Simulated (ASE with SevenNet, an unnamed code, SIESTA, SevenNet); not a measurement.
**Running random packing of 40Si3N4-60SiO2 (mol %) (69 atoms) with machine-learned potentials**

How near does machine-learned potentials come to plane waves for random packing of 40Si3N4-60SiO2 (mol %) (69 atoms)?

Method: the method is named at each step, in ASE with SevenNet.

## 1. The starting structure

The cell holds 69 atoms: 27 Si, 24 N and 18 O. Cell: a = 9.700 Å, b = 9.700 Å, c = 9.700 Å, α = 90.0°, β = 90.0°, γ = 90.0°. 69 atoms (27 Si, 24 N, 18 O) packed at random in a cube at 2.52 g/cm³ and pushed apart as soft spheres, cations and anions kept from their own kind; a start for melting by ab initio MD, not an equilibrated structure. Then every atom was moved at random, 0.03 Å r.m.s. a Cartesian component.

The yardstick, on the same geometry:

- method: Kohn-Sham DFT, PBE, PAW, plane waves (unnamed code); cutoff 420 eV, Γ point, fermi-dirac smearing of 0.05 eV; PAW set soft_2
- r.m.s. force component: 1.607 eV/Å
- longest force: 4.915 eV/Å
- SCF cycles: 11
- time: 6.2 s on 4 threads of Arm Neoverse V2, shared host
- CPU time: 22 s

## 2. SevenNet 0 potential

Method: machine-learned interatomic potential SevenNet 0, trained on PBE(+U) plane-wave data.

Contents of run.py:

```python
import numpy as np
from ase.io import read
import mlip  # loads the published weights by name

atoms = read("structure.xyz")
atoms.calc = mlip.calc("7net-0")
energy = atoms.get_potential_energy()
forces = atoms.get_forces()
print(f"energy {energy:.6f} eV")
print("forces (eV/A)")
for i, (a, f) in enumerate(zip(atoms, forces)):
    print(f"{i:4d} {a.symbol:2s} {f[0]:10.5f} {f[1]:10.5f} {f[2]:10.5f}")
```

Contents of structure.xyz:

```xyz
69
Lattice="9.70030 0.00000 0.00000 0.00000 9.70030 0.00000 0.00000 0.00000 9.70030" Properties=species:S:1:pos:R:3 pbc="T T T"
Si 2.39704 1.73897 4.20363
Si 7.13680 8.19365 4.00438
Si 2.24465 5.55119 1.21923
Si 9.20985 7.33663 1.79834
Si 1.59289 8.70544 4.33487
Si 6.42810 0.78747 5.51414
Si 0.54069 2.80795 5.76256
Si 4.49842 7.20121 4.26037
Si 4.52354 0.47531 2.50229
Si 4.34040 4.00399 3.08188
Si 1.53110 2.38055 0.68795
Si 4.36940 5.56254 9.31171
Si 2.01310 5.87712 4.39259
Si 7.12089 5.55197 0.24406
Si 9.23342 0.14822 0.44621
Si 7.61493 8.15873 7.02370
Si 7.23807 5.37833 6.67458
Si 6.57341 3.22642 1.89748
Si 6.21721 2.93085 7.21877
Si 3.02727 8.92690 9.65616
Si 6.92475 8.66984 9.52385
Si 7.08491 0.53827 1.90844
Si 3.45690 3.05133 6.15358
Si 9.43238 2.39103 8.17900
Si 1.22903 4.54954 8.67605
Si 9.08268 4.52228 1.72530
Si 3.13776 7.15358 7.24118
N 4.61327 8.41084 2.33787
N 2.68466 5.48988 8.58845
N 5.35069 1.34087 7.26514
N 0.37133 4.94919 4.12457
N 9.63657 7.10178 5.35631
N 1.53934 2.19731 7.17900
N 2.28626 4.70610 2.73869
N 3.87381 4.19305 0.82947
N 1.60647 9.21160 7.17599
N 8.59961 8.39396 8.66043
N 0.36502 8.05183 3.21963
N 8.21460 1.16035 8.68613
N 1.86857 7.38057 0.93705
N 9.13817 5.60124 0.28587
N 3.07713 2.08372 2.18936
N 7.75966 2.10011 6.18705
N 1.12601 0.26365 1.91930
N 7.23904 6.40259 4.40772
N 4.25591 6.72231 5.90380
N 4.47940 4.43430 6.65014
N 6.24079 7.07550 7.23400
N 4.29859 8.22440 8.13341
N 1.85673 5.54741 6.39386
N 0.75827 2.81047 2.97421
O 8.15417 3.56214 3.66245
O 4.10944 1.66932 4.79011
O 5.05861 5.63694 3.42721
O 6.28773 1.33622 3.91504
O 8.42423 9.29347 5.93911
[... 9 atom lines left out ...]
O 0.66234 7.10304 7.69864
O 6.72939 7.49785 1.19915
O 8.30064 0.46338 3.12466
O 2.74227 1.28471 8.96075
```

Run with:

```sh
OMP_NUM_THREADS=4 python run.py > output.txt
```

What it wrote:

```text
energy -388.293396 eV
forces (eV/A)
   0 Si    2.15052   -2.74038   -2.74813
   1 Si    0.74147   -0.31519    0.40757
   2 Si    2.42157    1.47519   -1.11044
   3 Si    2.90056    1.25419    0.81363
   4 Si   -1.65626    0.88369   -0.54986
   5 Si    0.90047    1.85725    1.26029
   6 Si   -0.93536    0.44051    0.36531
   7 Si    1.45733   -1.73189   -1.23392
   8 Si   -1.72601    0.35933    1.20045
   9 Si   -1.28758    2.54427   -2.96242
  10 Si    3.54539   -3.48361    1.44292
  11 Si   -2.13859   -2.99656    0.76656
  12 Si   -1.74971   -1.19568    0.70196
  13 Si    0.37174   -0.02049    0.25077
  14 Si   -0.80401    0.64840   -0.98699
  15 Si    3.14446    1.62119    1.11167
  16 Si   -0.32435    0.73306    1.45259
  17 Si    3.01565   -0.46976    0.41745
  18 Si   -0.21225    0.01659    0.05440
  19 Si    0.24166    1.02392   -1.80334
  20 Si   -0.43136    0.84400    1.31048
  21 Si    1.69864    1.39578    1.70465
  22 Si    1.58322   -1.33461    1.14684
  23 Si   -0.14941   -0.20896   -1.10492
[...]
61 O     0.32004    0.85322   -1.75218
  62 O     1.15454   -0.00581   -0.71019
  63 O     0.93233   -3.40847    1.82443
  64 O    -2.77690   -0.23680   -1.14643
  65 O     0.80940    0.36432   -1.10440
  66 O     2.02053   -0.61243   -3.26893
  67 O    -1.63164   -1.93992   -2.27938
  68 O    -1.24073   -2.15810    3.61162
```

Banners, paths, timers and routine set-up lines are dropped from the logs unmarked, and long logs keep their key lines alone; longer cuts are marked.

Compared with the plane-wave run:

- r.m.s. force component: 1.691 eV/Å
- r.m.s. difference of force components: 548.6 meV/Å
- longest difference of force vectors: 1912 meV/Å
- force difference over r.m.s. force: 34.14 %
- slope of forces against the reference's: 0.9952
- correlation of force components: 0.9459

Length of the force difference by element (eV/Å):

```csv
element,atoms,mean,most
N,24,0.82,1.9
O,18,0.81,1.6
Si,27,0.95,1.9
```

Local excerpt of 14 atoms (numbers count through the whole input) about Si10, picked at random; x, y, z are measured from there.

| atom | x | y | z | distance (Å) | Fx | Fy | Fz (eV/Å) |
| --- | --- | --- | --- | --- | --- | --- | --- |
| Si10 | 0.00 | 0.00 | 0.00 | 0.00 | -1.29 | 2.54 | -2.96 |
| O54 | 0.72 | 1.63 | 0.35 | 1.82 | -2.32 | 0.68 | 0.77 |
| N34 | -2.05 | 0.70 | -0.34 | 2.20 | 1.28 | 1.95 | 1.73 |
| N35 | -0.47 | 0.19 | -2.25 | 2.31 | -0.16 | 3.81 | -0.02 |
| N42 | -1.26 | -1.92 | -0.89 | 2.47 | -0.13 | -2.26 | 2.44 |
| O57 | -1.86 | -0.64 | 1.68 | 2.59 | -0.60 | -0.02 | 2.57 |
| Si18 | 2.23 | -0.78 | -1.18 | 2.64 | 3.02 | -0.47 | 0.42 |
| O53 | -0.23 | -2.33 | 1.71 | 2.90 | -2.96 | 3.43 | 2.27 |
| Si1 | -1.94 | -2.27 | 1.12 | 3.19 | 2.15 | -2.74 | -2.75 |
| Si3 | -2.10 | 1.55 | -1.86 | 3.20 | 2.42 | 1.48 | -1.11 |
| Si13 | -2.33 | 1.87 | 1.31 | 3.26 | -1.75 | -1.20 | 0.70 |
| Si23 | -0.88 | -0.95 | 3.07 | 3.34 | 1.58 | -1.33 | 1.15 |
| O55 | 1.95 | -2.67 | 0.83 | 3.41 | -0.98 | -1.25 | 0.50 |
| Si8 | 0.16 | 3.20 | 1.18 | 3.41 | 1.46 | -1.73 | -1.23 |

Atoms are counted from 1 here, from 0 in the log.

Forces lie 34 % from the reference's.

## 3. Outcome

```yaml
force_difference_from_the_reference: SevenNet 0 potential, 34 %
```

Machine-learned potentials differ by 34 % (SevenNet 0 potential); they were trained on other programs' data. Machine-learned potentials mimic data converged in k, so the reference's own k-point error enters their differences. The electronic-structure runs sample only Γ, in a cell whose shortest periodic width is 10 Å, which is coarse for a cell with partly filled levels.

[Also dropped from logs without a mark: logging warnings of Python, and SIESTA's first energy breakdown and zero terms.]

[Logs are printed without paths, hosts, clocks, repeated set-up lines and the standing remarks that a program may print on its own settings, such as how far it seeks lower states.]

[Hosts, paths, dates, database ids (printed as entryN), source tags and the programs' standing remarks are cut or masked in the printed files.]
